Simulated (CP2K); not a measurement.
# Core excitations of isocyanobenzene, part 2 of 2

Where do the core excitations of isocyanobenzene lie (N K edge), and which settings decide that?

CP2K 2026.2; core excitations of isocyanobenzene by linear-response TDDFT with core-valence separation.

So far. Step 2 (Relaxing the start structure): The optimisation converged. Bond lengths (Å): C1–N2 1.186, N2–C3 1.388, C3–C4 1.403, C3–C8 1.403, C4–C5 1.395, C5–C6 1.399, C6–C7 1.399, C7–C8 1.395, C–H 1.089. Step 4 (GW2X correction, N K edge): Against PBEh(45%) in aug-cc-pVDZ, the leading line moves by +4.99 eV, to 401.87 eV.

## Step 5: Another basis, N K edge

Level of this step: core excitations by linear-response TDDFT with core-valence separation, all-electron GAPW, PBEh(45%) (CP2K).

Changed: basis from aug-cc-pVDZ to 6-31G*.

run.inp reads:

```
&GLOBAL
  PROJECT mol
  RUN_TYPE ENERGY
  PRINT_LEVEL LOW
  PREFERRED_DIAG_LIBRARY SCALAPACK
&END GLOBAL
&FORCE_EVAL
  &DFT
    BASIS_SET_FILE_NAME EMSL_BASIS_SETS
    POTENTIAL_FILE_NAME POTENTIAL
    AUTO_BASIS RI_XAS MEDIUM
    CHARGE 0
    &MGRID
      CUTOFF 300
      REL_CUTOFF 50
      NGRIDS 5
    &END MGRID
    &QS
      METHOD GAPW
    &END QS
    &POISSON
      PERIODIC NONE
      PSOLVER WAVELET
    &END POISSON
    &SCF
      SCF_GUESS ATOMIC
      EPS_SCF 1.0E-07
      MAX_SCF 60
    &END SCF
    &XC
      &XC_FUNCTIONAL
        &HYB_GGA_XC_PBEH
          _BETA 0.45
        &END HYB_GGA_XC_PBEH
      &END XC_FUNCTIONAL
      &HF
        FRACTION 0.45
        &MEMORY
          MAX_MEMORY 4800
        &END MEMORY
      &END HF
    &END XC
    &XAS_TDP
      &DONOR_STATES
        DEFINE_EXCITED BY_INDEX
        ATOM_LIST 2
        STATE_TYPES 1s
        N_SEARCH 8
        LOCALIZE
      &END DONOR_STATES
      TAMM_DANCOFF T
      N_EXCITED 30
      GRID N 150 200
      &KERNEL
        RI_REGION 3
        &XC_FUNCTIONAL
          &HYB_GGA_XC_PBEH
            _BETA 0.45
          &END HYB_GGA_XC_PBEH
        &END XC_FUNCTIONAL
        &EXACT_EXCHANGE
          FRACTION 0.45
        &END EXACT_EXCHANGE
      &END KERNEL
    &END XAS_TDP
    &LOCALIZE
    &END LOCALIZE
  &END DFT
  &SUBSYS
    &CELL
      ABC 15 15 15
      PERIODIC NONE
    &END CELL
    &TOPOLOGY
      &CENTER_COORDINATES
      &END CENTER_COORDINATES
    &END TOPOLOGY
    &COORD
      C     3.570213    0.668497   -0.139763
      N     2.404943    0.454361   -0.096148
      C     1.042267    0.197555   -0.041777
      C     0.136572    1.266596    0.032124
      C    -1.231588    0.998797    0.087071
      C    -1.696047   -0.320340    0.069633
      C    -0.785712   -1.379390   -0.005992
      C     0.585267   -1.128876   -0.062005
      H     0.513858    2.287709    0.044482
      H    -1.938013    1.826509    0.142623
      H    -2.765659   -0.521942    0.114128
      H    -1.143519   -2.408301   -0.022909
      H     1.307419   -1.941174   -0.121469
    &END COORD
    &KIND C
      BASIS_SET 6-31G*
      POTENTIAL ALL
    &END KIND
    &KIND N
      BASIS_SET 6-31G*
      POTENTIAL ALL
    &END KIND
    &KIND H
      BASIS_SET 6-31G*
      POTENTIAL ALL
    &END KIND
  &END SUBSYS
&END FORCE_EVAL
```

Started as:

```
$ OMP_NUM_THREADS=2 cp2k.psmp -i run.inp -o run.out
```

Numbers of over 12 decimals in the logs are rounded to 6 here.

What it wrote:

```text
 [... SCF ...]
 Total energy:                                              -324.088826
 [...]
  # Start of calculations for donor state of type 1s for atom   2 of kind N
    The following localized MO(s) have been associated with the donor state(s)
    based on the overlap with the components of a minimal STO basis:
                                             Spin   MO index     overlap(sum)
                                                1          1          0.99792
    The next best overlap for spin 1 is 0.00000 for MO with index    1
    Mulliken population analysis retricted to the associated MO(s) yields:
                                                  Spin  MO index     charge
                                                     1         1      0.998
    Calculations done:
    First singlet XAS excitation energy (eV):                397.014537
  !===========================================================================!
  !     End of TDDFPT driven X-rays absorption spectroscopy calculations      !
  !===========================================================================!
 ENERGY| Total FORCE_EVAL ( QS ) energy [hartree]           -324.088826
```

Elapsed: 48 s, on 2 threads of Arm Neoverse V2, shared host; peak memory 1.8 GiB.

Against PBEh(45%) in aug-cc-pVDZ, the leading line moves by +0.13 eV, to 397.01 eV; the strength of N2's goes from 0.0264 to 0.0248.

```
              atom  energy (eV)  states  strength, one atom
N2 (bonded to 2 C)       397.01       1              0.0248
                         397.24       1              0.0396
                         399.62       1              0.0227
                         401.67       1              0.0139
```

## Step 6: A changed run, N K edge

In this try the input is made faulty on purpose, to show what that does.

run.inp reads:

```
&GLOBAL
  PROJECT mol
  RUN_TYPE ENERGY
  PRINT_LEVEL LOW
  PREFERRED_DIAG_LIBRARY SCALAPACK
&END GLOBAL
&FORCE_EVAL
  &DFT
    BASIS_SET_FILE_NAME EMSL_BASIS_SETS
    POTENTIAL_FILE_NAME POTENTIAL
    AUTO_BASIS RI_XAS MEDIUM
    CHARGE 0
    &MGRID
      CUTOFF 300
      REL_CUTOFF 50
      NGRIDS 5
    &END MGRID
    &QS
      METHOD GAPW
    &END QS
    &POISSON
      PERIODIC NONE
      PSOLVER WAVELET
    &END POISSON
    &SCF
      SCF_GUESS ATOMIC
      EPS_SCF 1.0E-07
      MAX_SCF 60
    &END SCF
    &XC
      &XC_FUNCTIONAL
        &HYB_GGA_XC_PBEH
          _BETA 0.45
        &END HYB_GGA_XC_PBEH
      &END XC_FUNCTIONAL
      &HF
        FRACTION 0.45
        &MEMORY
          MAX_MEMORY 4800
        &END MEMORY
      &END HF
    &END XC
    &XAS_TDP
      &DONOR_STATES
        DEFINE_EXCITED BY_INDEX
        ATOM_LIST 2
        STATE_TYPES 1s
        N_SEARCH 8
        LOCALIZE
      &END DONOR_STATES
      TAMM_DANCOFF T
      N_EXCITED 30
      GRID N 150 200
      &KERNEL
        RI_REGION 3
        &XC_FUNCTIONAL
          &HYB_GGA_XC_PBEH
            _BETA 0.45
          &END HYB_GGA_XC_PBEH
        &END XC_FUNCTIONAL
        &EXACT_EXCHANGE
          FRACTION 0.45
        &END EXACT_EXCHANGE
      &END KERNEL
    &END XAS_TDP
    &LOCALIZE
    &END LOCALIZE
  &END DFT
  &SUBSYS
    &CELL
      ABC 9 9 9
      PERIODIC NONE
    &END CELL
    &TOPOLOGY
      &CENTER_COORDINATES
      &END CENTER_COORDINATES
    &END TOPOLOGY
    &COORD
      C     3.570213    0.668497   -0.139763
      N     2.404943    0.454361   -0.096148
      C     1.042267    0.197555   -0.041777
      C     0.136572    1.266596    0.032124
      C    -1.231588    0.998797    0.087071
      C    -1.696047   -0.320340    0.069633
      C    -0.785712   -1.379390   -0.005992
      C     0.585267   -1.128876   -0.062005
      H     0.513858    2.287709    0.044482
      H    -1.938013    1.826509    0.142623
      H    -2.765659   -0.521942    0.114128
      H    -1.143519   -2.408301   -0.022909
      H     1.307419   -1.941174   -0.121469
    &END COORD
    &KIND C
      BASIS_SET aug-cc-pVDZ
      POTENTIAL ALL
    &END KIND
    &KIND N
      BASIS_SET aug-cc-pVDZ
      POTENTIAL ALL
    &END KIND
    &KIND H
      BASIS_SET aug-cc-pVDZ
      POTENTIAL ALL
    &END KIND
  &END SUBSYS
&END FORCE_EVAL
```

What it wrote:

```text
 [... SCF ...]
 *** WARNING in pw/ps_wavelet_methods.F:234 :: Density non-zero on the ***
 *** edges of the unit cell: wrong results in WAVELET solver           ***
 *** WARNING in pw/ps_wavelet_methods.F:234 :: Density non-zero on the ***
 *** edges of the unit cell: wrong results in WAVELET solver           ***
 *** WARNING in pw/ps_wavelet_methods.F:234 :: Density non-zero on the ***
 *** edges of the unit cell: wrong results in WAVELET solver           ***
 *** WARNING in pw/ps_wavelet_methods.F:234 :: Density non-zero on the ***
[...]
Mulliken population analysis retricted to the associated MO(s) yields:
                                                  Spin  MO index     charge
                                                     1         1      0.991
    Calculations done:
    First singlet XAS excitation energy (eV):                395.233519
  !===========================================================================!
  !     End of TDDFPT driven X-rays absorption spectroscopy calculations      !
  !===========================================================================!
 ENERGY| Total FORCE_EVAL ( QS ) energy [hartree]           -324.137294
[key lines of the parts left out:]
Total energy:                                              -324.137294
```

The job ended after 96 s (2 threads; peak memory 2.2 GiB).

The input has a fault: the box is far too small for the diffuse states. Against PBEh(45%) in aug-cc-pVDZ, the leading line moves by +0.02 eV, to 396.90 eV; the strength of N2's goes from 0.0264 to 0.0295. The next line of N2 over the strength cut lies 0.11 eV higher, against 0.20.

```
              atom  energy (eV)  states  strength, one atom
N2 (bonded to 2 C)       396.90       1              0.0295
                         397.01       1              0.0040
                         397.04       1              0.0378
                         399.76       1              0.0179
```

## Step 7: The N K edge level by level

```
           level  exact exchange (%)  N2 (eV)
       PBEh(45%)                  45   396.88
PBEh(45%) + GW2X                  45   401.87
```

Leading lines.

## Step 8: What came out

| Quantity | Value |
| --- | --- |
| N 1s ionisation energy, PBEh(45%) + GW2X | N2 406.77 eV |
| N K edge, leading lines, PBEh(45%) + GW2X | N2 401.87 eV |

In words: Not shown: BHandHLYP at the N K edge, which gave a spurious low root or one that runs against the share of exact exchange. Lines are vertical, at one geometry, with no vibrational structure. GW2X ionisation energies and lines can be off by 1 to 2 eV either way, and a good line position may hide errors that cancel. These values hold no scalar relativity, about 0.2 eV for N 1s. Rydberg lines, and the discretised continuum above threshold, depend on the basis and the box.

[Banner, clock and machine lines of the logs are left out without a mark of their own.]

[Logs are printed without paths, hosts, clocks, repeated set-up lines and the standing remarks that a program may print on its own settings, such as how far it seeks lower states.]

[Hosts, paths, dates, database ids (printed as entryN), source tags and the programs' standing remarks are cut or masked in the printed files.]
